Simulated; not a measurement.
# TiSe2 monolayer (1T): energy less the reference against strain, fitted and tested on a withheld row

System: TiSe2 monolayer (1T), 1 Ti and 2 Se in the cell. From the study “TiSe2 monolayer (1T): modes against biaxial strain in the plane of the sheet”.

Method: DFT PBEsol, scalar-relativistic, plane waves, PAW; PAW set soft_1. Settings shared by all rows: cutoff 420 eV, 15×15×1 k-mesh. The starting cell was built on a prototype and not taken from a measurement. The PAW files were made for PBE; the program adapts parts of them to the functional of the run, but their partial waves stay those of PBE, an approximation that was not tested in this session. Only the zone centre was solved, so an instability at another wavevector cannot show here.

Energies are extrapolated to zero smearing, and E0 is that at rest; the cell is clamped and the atoms are relaxed; all runs use 15×15×1 k points and Methfessel-Paxton smearing of 0.2 eV.

The table, with one value held back:

```
strain (%)  energy less the reference (meV/atom)
        -3                                 16.12
        -2                                  7.04
        -1                                  1.72
         0                                  0.00
         1                                     ?
         2                                  6.56
         3                                 14.34
         4                                 24.96
         5                                 38.39
```

What energy less the reference should the row at strain = 1 % hold? Fit a suitable law to the other rows.

**Law.** Counted from rest, the energy starts with the square of the strain, and a cubic term holds the first anharmonic part. In symbols, E = c2 x² + c3 x³, x in %, with energy less the reference in meV/atom.

**Fit.** Least squares on 7 rows gives c2 = 1.6933 and c3 = -0.031967.

```
strain (%)  computed     fit  computed − fit
        -3     16.12  16.103           0.017
        -2      7.04   7.029           0.011
        -1      1.72   1.725          -0.005
         2      6.56   6.517           0.043
         3     14.34  14.377          -0.037
         4     24.96  25.047          -0.087
         5     38.39  38.337           0.053
```

The cubic term is negative, so stretching costs less than compression of the same size.

**Prediction.** At strain = 1 % the law predicts 1.661 meV/atom. The computed value is 1.70 meV/atom, 0.039 above the prediction. The row lies between fitted rows, so this is an interpolation. The miss is about equal to the rms residual of the fit, 0.045.

Wall times in the study that this comes from, which may hold more runs than are used here (PBEsol, TiSe2, 3 atoms, k-mesh 15×15×1, cutoff 420 eV), all on 4 threads of Arm Neoverse N1, shared host:

| run | runs | wall time |
| --- | --- | --- |
| cell relaxation | 2 | 36 to 37 s each |
| DFPT phonons | 9 | 3.2 to 4.5 min each |
| relaxation of atoms | 8 | 23 to 46 s each |

[Logs are printed without paths, hosts, clocks, repeated set-up lines and the standing remarks that a program may print on its own settings, such as how far it seeks lower states.]

[Hosts, paths, dates, database ids (printed as entryN), source tags and the programs' standing remarks are cut or masked in the printed files.]
